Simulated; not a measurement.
# Structural relaxation of fluorite-type CdF2, an end member of the CaF2–CdF2 series (96 atoms)

Wanted: the relaxed structure of fluorite-type CdF2, an end member of the CaF2–CdF2 series (96 atoms) and its electronic structure.

Main program and level: unnamed code; Kohn-Sham DFT, LDA, PAW (set soft_2), plane waves.

## (1) The starting structure

The cell holds 96 atoms: 32 Cd and 64 F. Its edges and angles: a = 10.780 Å, b = 10.780 Å, c = 10.780 Å, α = 90.0°, β = 90.0°, γ = 90.0°. It derives from CdF2. Fluorite-type CaF2, 2 x 2 x 2 conventional cells, 32 of 32 Ca sites given to Cd at random (x = 1.000), lattice by Vegard's rule (a = 5.39 Å); every coordinate displaced by a Gaussian of 0.09 Å.

Before any run, some limits are plain. Only the Γ point is sampled, in a cell whose shortest periodic width is 11 Å.

## (2) Single point at the start

A single point comes first, to see the forces before anything moves.

The input, input.yaml:

```yaml
crystal:
  lattice:
    - [10.78, 0.0, 0.0]
    - [0.0, 10.78, 0.0]
    - [0.0, 0.0, 10.78]
  atoms:
    - { symbol: Cd, position: [0.99781, 0.99574, 0.99429] }
    - { symbol: F, position: [0.12144, 0.12202, 0.12145] }
    - { symbol: F, position: [0.36884, 0.37628, 0.37202] }
    - { symbol: Cd, position: [0.99097, 0.24024, 0.23866] }
    - { symbol: F, position: [0.14034, 0.37777, 0.38034] }
    - { symbol: F, position: [0.36464, 0.12429, 0.14691] }
    - { symbol: Cd, position: [0.25047, 0.00273, 0.24389] }
    - { symbol: F, position: [0.39056, 0.12814, 0.36235] }
    - { symbol: F, position: [0.12027, 0.3863, 0.12996] }
    - { symbol: Cd, position: [0.25605, 0.24723, 0.9873] }
    - { symbol: F, position: [0.3676, 0.36015, 0.12774] }
    - { symbol: F, position: [0.11472, 0.1148, 0.37956] }
    - { symbol: Cd, position: [0.00583, 0.01066, 0.50084] }
    - { symbol: F, position: [0.13192, 0.12793, 0.62751] }
    - { symbol: F, position: [0.36171, 0.36511, 0.88165] }
    - { symbol: Cd, position: [0.00695, 0.24073, 0.76373] }
    - { symbol: F, position: [0.11566, 0.36641, 0.87479] }
    - { symbol: F, position: [0.37133, 0.11466, 0.62486] }
    - { symbol: Cd, position: [0.24949, 0.01216, 0.75581] }
    - { symbol: F, position: [0.3798, 0.11981, 0.87976] }
    - { symbol: F, position: [0.13236, 0.37534, 0.62427] }
    - { symbol: Cd, position: [0.24362, 0.2547, 0.50407] }
    - { symbol: F, position: [0.36784, 0.37837, 0.62573] }
    - { symbol: F, position: [0.12788, 0.11563, 0.88754] }
    - { symbol: Cd, position: [0.99983, 0.50108, 0.99977] }
    - { symbol: F, position: [0.13435, 0.62657, 0.12432] }
    - { symbol: F, position: [0.36592, 0.87569, 0.38029] }
    - { symbol: Cd, position: [0.00981, 0.74142, 0.2612] }
    - { symbol: F, position: [0.12274, 0.87316, 0.35753] }
    - { symbol: F, position: [0.36538, 0.61154, 0.12312] }
    - { symbol: Cd, position: [0.24464, 0.50506, 0.2459] }
    - { symbol: F, position: [0.36746, 0.62882, 0.37722] }
    - { symbol: F, position: [0.12422, 0.88945, 0.11367] }
    - { symbol: Cd, position: [0.25777, 0.75704, 0.99985] }
    - { symbol: F, position: [0.36838, 0.86648, 0.11461] }
    - { symbol: F, position: [0.11478, 0.64813, 0.3689] }
    - { symbol: Cd, position: [0.00286, 0.49247, 0.49118] }
    - { symbol: F, position: [0.13214, 0.62356, 0.6196] }
    - { symbol: F, position: [0.37563, 0.85939, 0.88021] }
    - { symbol: Cd, position: [0.99786, 0.74316, 0.75964] }
    - { symbol: F, position: [0.13086, 0.87739, 0.8608] }
    - { symbol: F, position: [0.38591, 0.6373, 0.61775] }
    - { symbol: Cd, position: [0.24977, 0.50075, 0.74189] }
    - { symbol: F, position: [0.37553, 0.63621, 0.87014] }
    - { symbol: F, position: [0.13803, 0.88345, 0.62395] }
    - { symbol: Cd, position: [0.2538, 0.75578, 0.49456] }
    - { symbol: F, position: [0.37227, 0.88192, 0.63632] }
    - { symbol: F, position: [0.11459, 0.61294, 0.87494] }
    - { symbol: Cd, position: [0.49668, 0.00665, 0.99867] }
    - { symbol: F, position: [0.62033, 0.12589, 0.12761] }
    - { symbol: F, position: [0.87138, 0.39807, 0.36863] }
    - { symbol: Cd, position: [0.49963, 0.2405, 0.25282] }
    - { symbol: F, position: [0.62085, 0.36879, 0.37545] }
    - { symbol: F, position: [0.87637, 0.12554, 0.13101] }
    - { symbol: Cd, position: [0.74383, 0.99806, 0.24205] }
    - { symbol: F, position: [0.86012, 0.12212, 0.37717] }
    - { symbol: F, position: [0.63185, 0.37303, 0.12573] }
    - { symbol: Cd, position: [0.74971, 0.23642, 0.99844] }
    - { symbol: F, position: [0.87485, 0.36166, 0.11659] }
    - { symbol: F, position: [0.61226, 0.12312, 0.36807] }
    - { symbol: Cd, position: [0.49614, 0.9981, 0.50353] }
    - { symbol: F, position: [0.61592, 0.10321, 0.63748] }
    - { symbol: F, position: [0.87813, 0.36105, 0.89026] }
    - { symbol: Cd, position: [0.5078, 0.23947, 0.73402] }
    - { symbol: F, position: [0.63771, 0.36714, 0.87618] }
    - { symbol: F, position: [0.87737, 0.12511, 0.62401] }
    - { symbol: Cd, position: [0.74699, 0.99728, 0.74832] }
    - { symbol: F, position: [0.87415, 0.13207, 0.87106] }
    - { symbol: F, position: [0.61031, 0.36485, 0.63061] }
    - { symbol: Cd, position: [0.74846, 0.26032, 0.48434] }
    - { symbol: F, position: [0.88725, 0.35914, 0.62495] }
    - { symbol: F, position: [0.62557, 0.12222, 0.86548] }
    - { symbol: Cd, position: [0.50326, 0.5006, 0.99198] }
    - { symbol: F, position: [0.62597, 0.60862, 0.14401] }
    - { symbol: F, position: [0.86582, 0.86125, 0.37676] }
    - { symbol: Cd, position: [0.50159, 0.74963, 0.24231] }
    - { symbol: F, position: [0.64177, 0.88369, 0.38464] }
    - { symbol: F, position: [0.86684, 0.6223, 0.13272] }
    [... 12 atom lines left out ...]
    - { symbol: Cd, position: [0.75953, 0.50503, 0.75307] }
    - { symbol: F, position: [0.86928, 0.62685, 0.88038] }
    - { symbol: F, position: [0.62567, 0.88567, 0.61237] }
    - { symbol: Cd, position: [0.7546, 0.7508, 0.49054] }
    - { symbol: F, position: [0.87033, 0.87527, 0.62237] }
    - { symbol: F, position: [0.62965, 0.6192, 0.87473] }
kpoints:
  mp_grid: { grid: [1, 1, 1] }
hamiltonian:
  xc: lda
scf:
  occupations: { method: fixed }
output:
  forces: true
```

The run is started by

```sh
dft run input.yaml --threads 4 --pin off --max-ram 8192MiB --backend cpu --events-out ev --progress --plain --runs-dir out
```

Numbers of over 12 decimals in the logs are rounded to 6 here.

Log:

```text
Engine: dft, aarch64-unknown-linux-gnu
Pseudopotentials: kind: paw
Pseudopotential: Cd, paw, valence charge 20, recommended cutoff 420 eV (normal), Cd.paw
Pseudopotential: F, paw, valence charge 7, recommended cutoff 420 eV (normal), F.paw
[... 3 lines on functional and potentials left out ...]
Crystal: 96 atoms, lattice volume = 1252.727 Å³
Basis set: ecut = 420 eV, 24405 PW (Γ)
Bands: 653, of which v1, the nominal top of the filled ones, is band 544 counted from 1 (543 counted from 0)
Symmetry: 1 space group operations
Space group: P1 (ITA 1), of the structure as read, at distance tolerance 1.1e-4 Å
k-points: 1
[... 7 lines on functional and potentials left out ...]
Initial density: superposition of atomic densities (neutral atoms: chi_scale 0, normalization atom), corrected by the library's trained network
Initial wavefunctions: pseudopotential atomic-orbital guess
Functional: x = slater, c = lda
SCF iter   1: F=—  HF=-310595.525430 eV  |F-HF|=—  |Δ(HF+E_count)|=         —  Δρ=2.27e-2  dr2=4.58e0  ethr=1.77e-3  ⟨swp⟩=4.0  Hψ=1874  notcnv=0  defer=102
preconditioner: auto → Resta (q_TF=auto, 2.665 Å⁻¹)  ε∞=4.9  [insulator: Δε(μ)=1.747 eV  Ē_g=15.376 eV  n_scr=388 (ndim 8)  ℏωp=30.3 eV  f_vac=0.138  ε∞_Penn≈4.9]
SCF iter   2: F=—  HF=-310594.192327 eV  |F-HF|=—  |Δ(HF+E_count)|=    1.33e0  Δρ=5.33e-3  dr2=1.63e-1  ethr=4.21e-4  ⟨swp⟩=3.0  Hψ=1089  notcnv=0  defer=106
SCF iter   3: F=—  HF=-310594.150338 eV  |F-HF|=—  |Δ(HF+E_count)|=   4.20e-2  Δρ=2.39e-3  dr2=4.58e-2  ethr=1.50e-5  ⟨swp⟩=2.0  Hψ=820  notcnv=0  defer=107
SCF iter   4: F=—  HF=-310594.137729 eV  |F-HF|=—  |Δ(HF+E_count)|=   1.26e-2  Δρ=6.14e-4  dr2=3.92e-3  ethr=4.21e-6  ⟨swp⟩=2.0  Hψ=733  notcnv=0  defer=107
SCF iter   5: F=—  HF=-310594.137321 eV  |F-HF|=—  |Δ(HF+E_count)|=   4.08e-4  Δρ=2.71e-4  dr2=7.92e-4  ethr=3.60e-7  ⟨swp⟩=2.0  Hψ=965  notcnv=0  defer=104
SCF iter   6: F=—  HF=-310594.137522 eV  |F-HF|=—  |Δ(HF+E_count)|=   2.01e-4  Δρ=1.27e-4  dr2=2.03e-4  ethr=7.28e-8  ⟨swp⟩=2.0  Hψ=966  notcnv=0  defer=102
SCF iter   7: F=—  HF=-310594.137491 eV  |F-HF|=—  |Δ(HF+E_count)|=   3.10e-5  Δρ=3.48e-5  dr2=1.38e-5  ethr=1.86e-8  ⟨swp⟩=2.0  Hψ=926  notcnv=0  defer=102
SCF iter   8: F=—  HF=-310594.133639 eV  |F-HF|=—  |Δ(HF+E_count)|=   3.85e-3  Δρ=2.77e-5  dr2=5.92e-6  ethr=1.26e-9  ⟨swp⟩=2.0  Hψ=967  notcnv=0  defer=102
SCF iter   9: F=-310594.133638 eV  HF=-310594.133638 eV  |F-HF|=5.84e-8  |Δ(HF+E_count)|=   6.61e-7  Δρ=3.21e-6  dr2=8.36e-8  ethr=9.19e-12  ⟨swp⟩=2.0  Hψ=2168  notcnv=0
SCF 1 converged in 9 iterations: F = -310594.133638 eV  dr2 = 8.36e-8
  greatest PAW one-centre occupation: 1.000 electrons in one spin orbital (limit 2), on the Cd atom at site 69 (counted from 0), in its partial waves of l = 0
SCF converged after 9 iterations
Free energy (F): -310594.133638 eV
Harris-Foulkes:  -310594.133638 eV  (|F-HF|=5.84e-8)
Internal energy: -310594.133638 eV  (E = F + TS)
E sigma→0 (E₀):  -310594.133638 eV
Fermi energy:    6.801609 eV
--- Per-component energies (eV) ---
  E_band       = -15781.463199
  E_kinetic    = 29288.107475
  E_local      = -137062.293612  (includes V_loc(G=0)·N_el)
  E_nonlocal   = 6274.414604
  E_hartree    = 60486.647253
  E_xc         = -10556.553004
  E_vxc        = -13479.174063  (∫ρ·V_xc dr)
  E_paw        = -138417.565581  (= ΣΔE_a)
  E_vpaw       = -21775.899919  (= ΣTr[D̂ρ^β])
  E_aug_tail   = 0.129022  (compensation charges beyond the density's cutoff)
  E_ewald      = -120638.798108
  E_core_change = 31.778312  (= ΣΔE_core)
  E_smearing   = -0.000000  (= −TS)
  E_closure    = 0.000000  (closes the sum)
  Σ components = -310594.133638   (vs F -310594.133638, Δ=0.00e0)
--- Forces (eV/Å), atoms counted from 1 ---
  atom   1  Cd     0.05483731    -0.10703355     0.36827390
  atom   2  F      0.00579005     0.65940563     0.14397554
  atom   3  F      0.46555466     0.06979764     0.51631635
  atom   4  Cd     0.88593226     0.82752870     0.49552729
  atom   5  F     -1.00957214     0.09732131    -0.24524665
  atom   6  F      0.53223184    -0.18550562    -2.03662439
  atom   7  Cd    -0.83230790    -0.65641394     0.73349598
  atom   8  F     -1.67844345    -0.90209409     1.92399685
  atom   9  F     -0.24932654    -0.49224619    -0.09541018
  atom  10  Cd    -1.06337242    -0.16688873     1.98440546
  atom  11  F      0.38365124     0.29665688    -0.34534283
  atom  12  F      0.60288362     1.01444647    -0.65437964
  atom  13  Cd    -0.99968425    -1.40472059     0.56466403
  atom  14  F     -0.27034317     0.34044493     0.24151872
[...]
atom  95  F      0.47370189     0.11053557     0.63983834
  atom  96  F     -0.37627407     0.21646474     0.06240490
  max |Σ_I F_I| component: 1.86e-4 eV/Å
```

The job ended after 20 s (4 threads of Arm Neoverse V2, shared host; peak memory 2 GiB).

Numbers from this run:

| Quantity | Value |
| --- | --- |
| free energy | -310594.1336 eV |
| free energy per atom | -3235.3556 eV/atom |
| SCF cycles | 9 |
| r.m.s. force component | 0.7998 eV/Å |
| longest force | 4.672 eV/Å |
| Fermi energy | 6.802 eV |

The r.m.s. force component of 0.80 eV/Å sets the starting point.

Neighbours are counted within 2.67 Å (F-Cd).

Length of the force by element and coordination:

```tsv
element	coordination	atoms	mean length of the force (eV/Å)	spread	least	most
Cd	all	32	1.39	0.762	0.387	4.67
Cd	7	1	1.02	0	1.02	1.02
Cd	8	31	1.40	0.771	0.387	4.67
F	all	64	1.07	0.700	0.190	4.44
F	3	1	1.34	0	1.34	1.34
F	4	63	1.06	0.705	0.190	4.44
```

## (3) Relaxation

The atoms are relaxed in the fixed cell, aiming at the force tolerance of the input.

input.yaml, as its differences from that of step 2:

```diff
@@ -15 +15,4 @@
   forces: true
+relax:
+  f_tol: 0.05
+  max_steps: 120
```

Log:

```text
[...]
Crystal: 96 atoms, lattice volume = 1252.727 Å³
Basis set: ecut = 420 eV, 24405 PW (Γ)
Bands: 653, of which v1, the nominal top of the filled ones, is band 544 counted from 1 (543 counted from 0)
Symmetry: 1 space group operations
[...]
k-points: 1
[...]
SCF iter   1: F=—  HF=-310595.525431 eV  |F-HF|=—  |Δ(HF+E_count)|=         —  Δρ=2.27e-2  dr2=4.58e0  ethr=1.77e-3  ⟨swp⟩=4.0  Hψ=1874  notcnv=0  defer=102
[...]
SCF iter   7: F=-310594.133634 eV  HF=-310594.133633 eV  |F-HF|=1.33e-6  |Δ(HF+E_count)|=   5.32e-5  Δρ=3.48e-5  dr2=1.38e-5  ethr=5.74e-9  ⟨swp⟩=2.0  Hψ=1981  notcnv=0
SCF 1 converged in 7 iterations: F = -310594.133634 eV  dr2 = 1.38e-5
[...]
relax step   1: F+E_penalty+E_count = -310594.13363396 eV  Δ(F+E_penalty+E_count) = +0.000e0 eV  max|allowed force component| = 3.153e0 eV/Å  Δτ_max = 0.0000 Å  (7 SCF iters, dr2 threshold 6.25e-5 eV, accepted)
[...]
relax step   2: F+E_penalty+E_count = -310599.87383595 eV  Δ(F+E_penalty+E_count) = -5.740e0 eV  max|allowed force component| = 1.374e0 eV/Å  Δτ_max = 0.1963 Å  (7 SCF iters, dr2 threshold 1.00e-4 eV, accepted)
[...]
relax step   3: F+E_penalty+E_count = -310601.47657098 eV  Δ(F+E_penalty+E_count) = -1.603e0 eV  max|allowed force component| = 1.763e-2 eV/Å  Δτ_max = 0.1554 Å  (7 SCF iters, dr2 threshold 1.00e-4 eV, accepted)
[...]
relax step   4: F+E_penalty+E_count = -310601.47657376 eV  Δ(F+E_penalty+E_count) = -2.774e-6 eV  max|allowed force component| = 1.772e-2 eV/Å  Δτ_max = 0.0000 Å  (4 SCF iters, accepted)
SCF converged after 4 iterations
Free energy (F): -310601.476574 eV
[...]
Internal energy: -310601.476574 eV  (E = F + TS)
E sigma→0 (E₀):  -310601.476574 eV
Fermi energy:    5.996755 eV
[...]
--- Forces (eV/Å), atoms counted from 1 ---
  atom   1  Cd    -0.00911961     0.00861818     0.00374188
  atom   2  F      0.00269243    -0.00987989     0.00059348
  atom   3  F     -0.00713401    -0.00754468    -0.00479637
  atom   4  Cd     0.00428031    -0.00104477    -0.00059804
  atom   5  F     -0.00699155    -0.01285510     0.00228746
  atom   6  F      0.00382547     0.00674358     0.00045739
  atom   7  Cd     0.00109842     0.00436168    -0.00537965
  atom   8  F      0.00127784    -0.00266183    -0.00422079
  atom   9  F      0.00299113    -0.00660672    -0.00046808
  atom  10  Cd     0.00483702    -0.00048391     0.00782462
  atom  11  F     -0.00449336     0.01582756    -0.00234675
  atom  12  F      0.01271486    -0.00582142     0.00122557
  atom  13  Cd    -0.00203854    -0.00081597    -0.00093384
  atom  14  F     -0.00199416    -0.00767295    -0.00440945
[...]
atom  95  F      0.00151079    -0.00502216    -0.00852091
  atom  96  F     -0.00586107     0.00119724    -0.00956335
  max |Σ_I F_I| component: 2.78e-4 eV/Å
--- Relaxed structure (4 steps of the walk, 4 accepted, 0 SCFs on fresh bases) ---
  F+E_penalty+E_count = -310601.47657376 eV   max|allowed force component| = 1.772e-2 eV/Å
  atoms:
    - { symbol: Cd, position: [1.000075, 0.998346, 0.999257] }
    - { symbol: F, position: [0.124478, 0.124826, 0.124992] }
    - { symbol: F, position: [0.375323, 0.374954, 0.375062] }
    - { symbol: Cd, position: [0.999111, 0.249156, 0.249355] }
[...]
- { symbol: F, position: [0.624109, 0.623545, 0.875478] }
```

Elapsed: 63 s, on 4 threads; peak memory 2 GiB; 4.1 min of CPU time.

Step by step:

```tsv
step	energy less that of the first step (eV)	largest force component (eV/Å)
1	0.0000	3.1525
2	-5.7402	1.3744
3	-7.3429	0.0176
4	-7.3429	0.0177
```

The atoms that moved most (Å):

```tsv
atom	dx	dy	dz	length
F87	-0.185	0.215	-0.067	0.291
F62	0.101	0.219	-0.145	0.281
F36	0.087	-0.256	0.058	0.276
F6	0.106	-0.024	-0.243	0.266
F51	0.039	-0.250	0.059	0.260
F74	0.004	0.150	-0.201	0.251
F77	-0.174	-0.113	-0.106	0.233
Cd88	0.099	-0.196	-0.069	0.230
```

The relaxation changed the energy by -76.5 meV/atom, and atoms moved by 0.15 Å r.m.s., 0.29 Å at most.

## (4) Distances and neighbours after relaxation

Bonds before and after, by the cutoffs listed below:

```tsv
pair	bonds before	bonds after	mean before (Å)	mean after (Å)	spread before (Å)	spread after (Å)
F-Cd	255	256	2.338	2.334	0.127	0.009
```

Density 6.38 g/cm³, 13.05 Å³ an atom.

g(r), total and by pair (bins of 0.1 Å):

```tsv
r (Å)	total	F-F	F-Cd	Cd-Cd
2.25	0.00	0.00	0.00	0.00
2.35	10.20	0.00	23.00	0.00
2.45	0.00	0.00	0.00	0.00
2.55	0.00	0.00	0.00	0.00
2.65	5.80	13.10	0.00	0.00
2.75	0.00	0.00	0.00	0.00
2.85	0.00	0.00	0.00	0.00
2.95	0.00	0.00	0.00	0.00
3.05	0.00	0.00	0.00	0.00
3.15	0.00	0.00	0.00	0.00
3.25	0.00	0.00	0.00	0.00
3.35	0.00	0.00	0.00	0.00
3.45	0.00	0.00	0.00	0.00
3.55	0.00	0.00	0.00	0.00
3.65	0.00	0.00	0.00	0.00
3.75	1.40	3.14	0.00	0.00
3.85	7.16	9.71	0.00	25.60
3.95	0.00	0.00	0.00	0.00
4.05	0.00	0.00	0.00	0.00
4.15	0.00	0.00	0.00	0.00
4.25	0.00	0.00	0.00	0.00
4.35	0.00	0.00	0.00	0.00
4.45	8.30	0.00	18.70	0.00
4.55	0.00	0.00	0.00	0.00
4.65	2.54	5.71	0.00	0.00
4.75	0.00	0.00	0.00	0.00
4.85	0.00	0.00	0.00	0.00
4.95	0.00	0.00	0.00	0.00
5.05	0.00	0.00	0.00	0.00
5.15	0.00	0.00	0.00	0.00
5.25	0.00	0.00	0.00	0.00
5.35	2.16	3.23	0.00	6.47
5.45	0.00	0.00	0.00	0.00
5.55	0.00	0.00	0.00	0.00
5.65	0.00	0.00	0.00	0.00
5.75	0.00	0.00	0.00	0.00
5.85	4.80	0.00	10.80	0.00
5.95	0.23	0.48	0.04	0.00
6.05	4.36	9.82	0.00	0.00
6.15	0.00	0.00	0.00	0.00
6.25	0.00	0.00	0.00	0.00
6.35	0.00	0.00	0.00	0.00
6.45	0.00	0.00	0.00	0.00
6.55	2.56	4.00	0.00	7.03
```

Bonds by pair of elements; cutoffs follow the first minimum of g(r), held within bounds set by covalent radii, and pairs that aren't listed don't count as bonded:

```tsv
pair A-B	cutoff (Å)	bonds	mean length (Å)	spread (Å)	shortest (Å)	B about A	A about B
F-Cd	2.67	256	2.33	0.009	2.31	4	8
```

How many atoms have how many bonded neighbours:

```tsv
element	mean	4	8
Cd	8	0	32
F	4	64	0
```

Bond angles (no mean is given where the spread exceeds 20°):

```tsv
angle	count	mean (°)	spread (°)
F-Cd-F	896	-	-
Cd-F-Cd	384	110	0.3
```

For some of the pairs, g(r) has its first main peak near 2.68 Å (F-F), 2.33 Å (F-Cd) and 3.83 Å (Cd-Cd). With the cutoffs above, all Cd atoms have 8 and all F atoms have 4 bonded neighbours.

[end of part 1 of 2]

[Logs are printed without paths, hosts, clocks, repeated set-up lines and the standing remarks that a program may print on its own settings, such as how far it seeks lower states.]

[Hosts, paths, dates, database ids (printed as entryN), source tags and the programs' standing remarks are cut or masked in the printed files.]
